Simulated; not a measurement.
## Simulated STM of Ir(110)-(2x1)-O added row

Aim: Tersoff-Hamann images and vacuum spectra of Ir(110)-(2x1)-O added row.

Program: an electronic-structure code. Level of theory: plane-wave DFT, r2SCAN, built-in PAW, in the first sound run; inputs show where later runs differ. Results are calculated unless marked as measured.

Most raw output is cut from this account.

### Step 1. The starting structure

The cell holds 10 atoms: 9 Ir and 1 O. Its edges and angles: a = 3.840 Å, b = 5.431 Å, c = 22.531 Å, α = 90.0°, β = 90.0°, γ = 90.0°. Vacuum lies along c.

### Step 2. Relaxation

The structure is relaxed first, because levels and dipoles at a surface follow the positions of the outer atoms.

input.yaml

```yaml
crystal:
  lattice:
    - [3.84, 0.0, 0.0]
    - [0.0, 5.4305800795, 0.0]
    - [0.0, 0.0, 22.5305800795]
  atoms:
    - { symbol: Ir, position: [0.0, 0.0, 0.3772650313] }
    - { symbol: Ir, position: [0.0, 0.5, 0.3772650313] }
    - { symbol: Ir, position: [0.5, 0.25, 0.4375229126] }
    - { symbol: Ir, position: [0.5, 0.75, 0.4375229126] }
    - { symbol: Ir, position: [0.0, 0.0, 0.4977807939] }
    - { symbol: Ir, position: [0.0, 0.5, 0.4977807939] }
    - { symbol: Ir, position: [0.5, 0.25, 0.5580386752] }
    - { symbol: Ir, position: [0.5, 0.75, 0.5580386752] }
    - { symbol: Ir, position: [0.0, 0.0, 0.6182965565] }
    - { symbol: O, position: [0.5, 0.0, 0.6227349687] }
kpoints:
  mp_grid: { grid: [7, 5, 1] }
hamiltonian:
  xc: r2scan
scf:
  occupations: { method: fermi_dirac, width: 0.1 }
  convergence: { dr2_threshold: 1.0e-08 }
efield:
  axis: 3
  dipole_correction: true
  ramp_position: 0.97
  ramp_width: 0.06
relax:
  f_tol: 0.015
  max_steps: 90
  constraints: [{ sites: [0, 1, 2, 3] }]
output:
  write_potential: true
  write_density: true
  volumetric_format: npy
```

Started as:

```sh
$ dft run input.yaml --threads 4 --pin off --max-ram 6144MiB --backend cpu --events-out ev --progress --plain --runs-dir out
```

It took 2.5 min on 4 threads of AMD EPYC 9R14 (Zen 4), shared host; peak memory 2.4 GiB; 9.3 min of CPU time.

This run has no spin polarisation although its electron count is odd.

Step by step:

```
step  energy less that of the first step (eV)  largest force component (eV/Å)
   1                                   0.0000                          3.1924
   2                                  -0.4257                          2.1162
   3                                  -0.7639                          1.4170
   4                                  -0.9897                          0.6211
   5                                  -1.0124                          0.1699
   6                                  -1.0171                          0.0622
   7                                  -1.0174                          0.0108
```

Forces are held to the 4 operations that the run works with; a distortion that breaks them can't arise in this run.

The atoms that moved most (Å):

```csv
atom,dx,dy,dz,length
O10,0.000,0.000,0.433,0.433
Ir9,0.000,0.000,-0.140,0.140
Ir8,0.000,-0.007,-0.104,0.104
Ir7,0.000,0.007,-0.104,0.104
Ir5,0.000,0.000,-0.096,0.096
Ir6,0.000,0.000,-0.046,0.046
```

The relaxed structure:

```cif
data_structure
_symmetry_space_group_name_H-M 'P 1'
_symmetry_Int_Tables_number 1
_cell_length_a 3.8400
_cell_length_b 5.4306
_cell_length_c 22.5306
_cell_angle_alpha 90.000
_cell_angle_beta 90.000
_cell_angle_gamma 90.000
_cell_volume 469.84
loop_
_atom_site_label
_atom_site_type_symbol
_atom_site_fract_x
_atom_site_fract_y
_atom_site_fract_z
_atom_site_occupancy
Ir1 Ir 0.00000 0.00000 0.37727 1
Ir2 Ir 0.00000 0.50000 0.37727 1
Ir3 Ir 0.50000 0.25000 0.43752 1
Ir4 Ir 0.50000 0.75000 0.43752 1
Ir5 Ir 0.00000 0.00000 0.49353 1
Ir6 Ir 0.00000 0.50000 0.49572 1
Ir7 Ir 0.50000 0.25124 0.55343 1
Ir8 Ir 0.50000 0.74876 0.55343 1
Ir9 Ir 0.00000 0.00000 0.61208 1
O10 O 0.50000 0.00000 0.64194 1
```

This step gave:

* energy at zero smearing: -108097.0098 eV
* work function, upper face: 5.430 eV
* work function, lower face: 4.970 eV
* dipole along the normal: -0.05311 e·Å
* step between the vacuum levels: 0.4608 eV

The relaxation took 7 steps and lowered the energy by 1.0 eV; the largest force on the free atoms ends at 0.011 eV/Å.

The work function of the upper face is 5.43 eV.

### Step 3. Band densities for the images

This step: plane-wave DFT, r2SCAN, built-in PAW; Tersoff-Hamann images.

In the Tersoff-Hamann model the current follows the density of the states between the Fermi level and the bias, at the tip's place. That density is a faint tail, so the mesh is dense, empty bands are added and converged tightly, and narrow windows give the spectrum.

input.yaml

```yaml
crystal:
  lattice:
    - [3.84, 0.0, 0.0]
    - [0.0, 5.4305800795, 0.0]
    - [0.0, 0.0, 22.5305800795]
  atoms:
    - { symbol: Ir, position: [0.0, 0.0, 0.3772650313] }
    - { symbol: Ir, position: [0.0, 0.5, 0.3772650313] }
    - { symbol: Ir, position: [0.5, 0.25, 0.4375229126] }
    - { symbol: Ir, position: [0.5, 0.75, 0.4375229126] }
    - { symbol: Ir, position: [0.0, 0.0, 0.4935270961] }
    - { symbol: Ir, position: [0.0, 0.5, 0.4957169959] }
    - { symbol: Ir, position: [0.5, 0.2512406412, 0.5534298691] }
    - { symbol: Ir, position: [0.5, 0.7487593588, 0.5534298691] }
    - { symbol: Ir, position: [0.0, 0.0, 0.6120842363] }
    - { symbol: O, position: [0.5, 0.0, 0.6419395113] }
kpoints:
  mp_grid: { grid: [16, 12, 1] }
hamiltonian:
  xc: r2scan
scf:
  occupations: { method: fermi_dirac, width: 0.05 }
  convergence: { dr2_threshold: 1.0e-09 }
  n_extra_bands: 22
efield:
  axis: 3
  dipole_correction: true
  ramp_position: 0.97
  ramp_width: 0.06
output:
  band_densities:
    - { e_range: [-0.2, 0] }
    - { e_range: [-0.7, 0] }
    - { e_range: [-1.5, 0] }
    - { e_range: [0, 0.2] }
    - { e_range: [0, 0.7] }
    - { e_range: [0, 1.5] }
    - { e_range: [-2.0, -1.8] }
    - { e_range: [-1.8, -1.6] }
    - { e_range: [-1.6, -1.4] }
    - { e_range: [-1.4, -1.2] }
    - { e_range: [-1.2, -1.0] }
    - { e_range: [-1.0, -0.8] }
    - { e_range: [-0.8, -0.6] }
    - { e_range: [-0.6, -0.4] }
    - { e_range: [-0.4, -0.2] }
    - { e_range: [0.2, 0.4] }
    - { e_range: [0.4, 0.6] }
    - { e_range: [0.6, 0.8] }
    - { e_range: [0.8, 1.0] }
    - { e_range: [1.0, 1.2] }
    - { e_range: [1.2, 1.4] }
    - { e_range: [1.4, 1.6] }
    - { e_range: [1.6, 1.8] }
    - { e_range: [1.8, 2.0] }
  band_residual_tolerance: 0.0001
  dos: { projected: true, e_range: [-5, 4] }
  write_potential: true
  write_density: true
  volumetric_format: npy
```

Run time: 2.7 min. Hardware: 4 threads; peak memory 4.8 GiB; 11 min of CPU time.

This step gave:

```yaml
energy_at_zero_smearing: -108097.0070 eV
work_function_upper_face: 5.427 eV
work_function_lower_face: 4.967 eV
dipole_along_the_normal: -0.05300 e·Å
decay_constant_at_minus_0p2_v: 1.418 Å⁻¹
decay_constant_at_minus_0p7_v: 1.417 Å⁻¹
decay_constant_at_minus_1p5_v: 1.427 Å⁻¹
decay_constant_at_plus_0p2_v: 1.393 Å⁻¹
decay_constant_at_plus_0p7_v: 1.351 Å⁻¹
decay_constant_at_plus_1p5_v: 1.244 Å⁻¹
step_between_the_vacuum_levels: 0.4599 eV
```

Tip height over the top atom over a1 and a2. Constant current at the density 1.528e-06 e/Å^3, sample bias +0.2 V.

Ten even steps from '0' (2.18 Å) to '9' (3.32 Å):
```
999999988888777777788888999999
999999888887777777778888899999
999988888777777777777788888999
888888877776666666667777888888
887777776666555555566667777778
777766665555444444455556666777
666655554443333333334445555666
555444433322221112222333444455
444433322211100000111222333444
333333222110000000001122233333
444433322211100000111222333444
555444433322221112222333444455
666655554443333333334445555666
777766665555444444455556666777
887777776666555555566667777778
888888877776666666667777888888
999988888777777777777788888999
999999888887777777778888899999
999999988888777777788888999999
999999998888777777788889999999
```
Columns: a1 from 0 to 0.967; rows upwards: a2 from 0 to 0.95.

Tip height over the top atom over a1 and a2. Constant current at the density 7.516e-06 e/Å^3, sample bias +0.7 V.

Ten even steps from '_' (2.15 Å) to '@' (3.36 Å):
```
@@@@@@@@@@@@@@%%%%%%####**************####%%%%%%@@@@@@@@@@@@
@@@@@@@@@@@@%%%%%%######**************######%%%%%%@@@@@@@@@@
@@@@@@@@%%%%%%%%######********++********######%%%%%%%%@@@@@@
%%%%%%%%%%%%######******++++++++++++++******######%%%%%%%%%%
%%%%##########******++++++==========++++++******##########%%
########******++++++======----------======++++++******######
********++++++======------::::::::::------======++++++******
++++++++======------::::..............::::------======++++++
========--------::::....______________....::::--------======
====----------::::....__________________....::::----------==
========--------::::....______________....::::--------======
++++++++======------::::..............::::------======++++++
********++++++======------::::::::::------======++++++******
########******++++++======----------======++++++******######
%%%%##########******++++++==========++++++******##########%%
%%%%%%%%%%%%######******++++++++++++++******######%%%%%%%%%%
@@@@@@@@%%%%%%%%######********++********######%%%%%%%%@@@@@@
@@@@@@@@@@@@%%%%%%######**************######%%%%%%@@@@@@@@@@
@@@@@@@@@@@@@@%%%%%%####**************####%%%%%%@@@@@@@@@@@@
@@@@@@@@@@@@@@%%%%%%######**********######%%%%%%@@@@@@@@@@@@
```
Columns: a1 from 0 to 0.967; rows upwards: a2 from 0 to 0.95.

Tip height over the top atom over a1 and a2. Constant current at the density 1.808e-05 e/Å^3, sample bias +1.5 V.

Ten even steps from '_' (2.32 Å) to '@' (3.34 Å):
```
@@@@@@@@@@@@%%%%%%######**************######%%%%%%@@@@@@@@@@
@@@@@@@@@@%%%%%%######******************######%%%%%%@@@@@@@@
@@@@@@%%%%%%%%######******++++++++++******######%%%%%%%%@@@@
%%%%%%%%%%######******++++++++++++++++++******######%%%%%%%%
############******++++==================++++******##########
####********++++++====--------::--------====++++++********##
****++++++++======----::::::......::::::----======++++++++**
++++==========----::::......______......::::----==========++
========------::::::....______________....::::::------======
====----------::::....__________________....::::----------==
========------::::::....______________....::::::------======
++++==========----::::......______......::::----==========++
****++++++++======----::::::......::::::----======++++++++**
####********++++++====--------::--------====++++++********##
############******++++==================++++******##########
%%%%%%%%%%######******++++++++++++++++++******######%%%%%%%%
@@@@@@%%%%%%%%######******++++++++++******######%%%%%%%%@@@@
@@@@@@@@@@%%%%%%######******************######%%%%%%@@@@@@@@
@@@@@@@@@@@@%%%%%%######**************######%%%%%%@@@@@@@@@@
@@@@@@@@@@@@%%%%%%######**************######%%%%%%@@@@@@@@@@
```
Columns: a1 from 0 to 0.967; rows upwards: a2 from 0 to 0.95.

Tip height over the top atom over a1 and a2. Constant current at the density 1.249e-07 e/Å^3, sample bias +1.5 V.

Ten even steps from '_' (4.76 Å) to '@' (5.18 Å):
```
@@@@@@@@@@@@%%%%######******++++++******######%%%%@@@@@@@@@@
@@@@@@@@@@%%%%######****++++++++++++++****######%%%%@@@@@@@@
@@%%%%%%%%%%######****++++++++==++++++++****######%%%%%%%%%%
%%%%%%########****++++++==============++++++****########%%%%
########******++++======--------------======++++******######
********++++++======----::::::::::::::----======++++++******
++++++++======------::::..............::::------======++++++
========--------::::......__________......::::--------======
------------::::::....__________________....::::::----------
----------::::::......__________________......::::::--------
------------::::::....__________________....::::::----------
========--------::::......__________......::::--------======
++++++++======------::::..............::::------======++++++
********++++++======----::::::::::::::----======++++++******
########******++++======--------------======++++******######
%%%%%%########****++++++==============++++++****########%%%%
@@%%%%%%%%%%######****++++++++==++++++++****######%%%%%%%%%%
@@@@@@@@@@%%%%######****++++++++++++++****######%%%%@@@@@@@@
@@@@@@@@@@@@%%%%######******++++++******######%%%%@@@@@@@@@@
@@@@@@@@@@@@%%%%%%####********++********####%%%%%%@@@@@@@@@@
```
Columns: a1 from 0 to 0.967; rows upwards: a2 from 0 to 0.95.

Density over a1 and a2. Constant height 5 Å over the top atom, sample bias -1.5 V.

Ten even steps from '_' (2.41 × 1e-8 e/Å³) to '@' (9.05 × 1e-8 e/Å³):
```
@@@@@@@@@@%%%%######******++++++++++******######%%%%@@@@@@@@
@@@@%%%%%%%%####******++++++++++++++++++******####%%%%%%%%@@
%%%%########******++++++==============++++++******########%%
************++++++========----------========++++++**********
++++++++++========--------::::::::::--------========++++++++
========--------::::::::::::......::::::::::::--------======
------::::::::::::..........................::::::::::::----
::::::::............______________________............::::::
................______________________________..............
............______________________________________..........
................______________________________..............
::::::::............______________________............::::::
------::::::::::::..........................::::::::::::----
========--------::::::::::::......::::::::::::--------======
++++++++++========--------::::::::::--------========++++++++
************++++++========----------========++++++**********
%%%%########******++++++==============++++++******########%%
@@@@%%%%%%%%####******++++++++++++++++++******####%%%%%%%%@@
@@@@@@@@@@%%%%######******++++++++++******######%%%%@@@@@@@@
@@@@@@@@@@%%%%%%####******++++++++++******####%%%%%%@@@@@@@@
```
Columns: a1 from 0 to 0.967; rows upwards: a2 from 0 to 0.95.

Local density of states 4 A over the top atom against energy, zero at the Fermi level; values in e/(Å³ eV):

```
energy (eV)  mean over the cell  over O (atom 10)  over Ir (atom 9)
      -1.90              2.5e-7            3.9e-7            3.7e-7
      -1.70              2.3e-7            4.5e-7            2.9e-7
      -1.50              5.1e-7            1.1e-6            7.6e-7
      -1.30              5.0e-7            7.1e-7            9.2e-7
      -1.10              6.7e-7            9.1e-7            1.4e-6
      -0.90              1.3e-6            1.9e-6            2.3e-6
      -0.70              4.1e-7            3.9e-7            8.9e-7
      -0.50              4.3e-7            4.4e-7            7.7e-7
      -0.30              3.9e-7            3.1e-7            8.3e-7
      -0.10              4.8e-7            2.9e-7            1.3e-6
       0.10              4.5e-7            4.8e-7            9.9e-7
       0.30              6.1e-7            3.8e-7            1.7e-6
       0.50              7.9e-7            6.1e-7            1.9e-6
       0.70              1.1e-6            1.3e-6            2.3e-6
       0.90              1.6e-6            1.5e-6            3.1e-6
       1.10              6.2e-7            6.3e-7            1.4e-6
       1.30              7.2e-7            7.7e-7            1.0e-6
       1.50              3.4e-6            3.9e-6            4.4e-6
       1.70              1.2e-5            1.7e-5            1.4e-5
       1.90              4.3e-6            6.8e-6            5.4e-6
```

States from 0 to 1.5 eV. The planar mean of the window's density by height over the top atom:

```
height over the top atom (Å)  planar mean of the window's density (e/Å³)
                        1.50                                     0.00115
                        1.75                                      5.6e-4
                        2.00                                      2.8e-4
                        2.25                                      1.4e-4
                        2.50                                      6.9e-5
                        2.75                                      3.5e-5
                        3.00                                      1.8e-5
                        3.25                                      9.4e-6
                        3.50                                      5.0e-6
                        3.75                                      2.6e-6
                        4.00                                      1.4e-6
                        4.25                                      7.6e-7
                        4.50                                      4.1e-7
                        4.75                                      2.3e-7
                        5.00                                      1.2e-7
                        5.25                                      6.9e-8
                        5.50                                      3.9e-8
                        5.75                                      2.2e-8
                        6.00                                      1.3e-8
                        6.25                                      7.4e-9
                        6.50                                      4.6e-9
                        6.75                                      3.0e-9
```

Projected DOS per atom over height of the atomic layer and energy from the Fermi level. Layers: Ir2 Ir2 Ir2 Ir2 Ir O from below.

Ten even steps from '0' (0.06 states/eV) to '9' (2.30 states/eV), each cell a mean:
```
000000
000000
000000
000000
010121
011121
122320
556451
655541
744541
743541
732551
633480
634591
844561
723360
433460
765751
665621
544420
444421
453423
```
Columns: height of the atomic layer (Å) from 8.5 to 14.5 (not evenly spaced); rows upwards: energy from the Fermi level (eV) from -4.97 to 3.92.

Band density in the cb plane at fractional x = 0.500, with atoms of Ir and O within 0.2 Å of it.

Ten steps, logarithmic in the rise over the least value, from '0' (0.00 Å⁻³) to '9' (0.14 Å⁻³), each cell a mean:
```
00011112234432023444227984100000000000000000
00011122467775146777525764100000000000000000
00001123578896258888632332000000000000000000
00001124688875258888742110000000000000000000
00011124688774257878642000000000000000000000
00011112455553135655431000000000000000000000
00011111122221012333211000000000000000000000
00011111344432123444321000000000000000000000
00011123577764246777631000000000000000000000
00001124798874258888742100000000000000000000
00001124678886258888631211000000000000000000
00001123577886247888623543100000000000000000
00011122355553125565326984100000000000000000
00011111223221012332126984100000000000000000
```
Columns run along c (16.0 Å, from fractional 0.27 to 0.98 of the cell), rows up along b (5.4 Å). Atoms in or near the plane, at fractional coordinates: Ir at (0.44, 0.25), Ir at (0.44, 0.75), Ir at (0.55, 0.25), Ir at (0.55, 0.75), O at (0.64, 0.00).

(Continued in part 2 of 2.)

[Logs are printed without paths, hosts, clocks, repeated set-up lines and the standing remarks that a program may print on its own settings, such as how far it seeks lower states.]

[Hosts, paths, dates, database ids (printed as entryN), source tags and the programs' standing remarks are cut or masked in the printed files.]
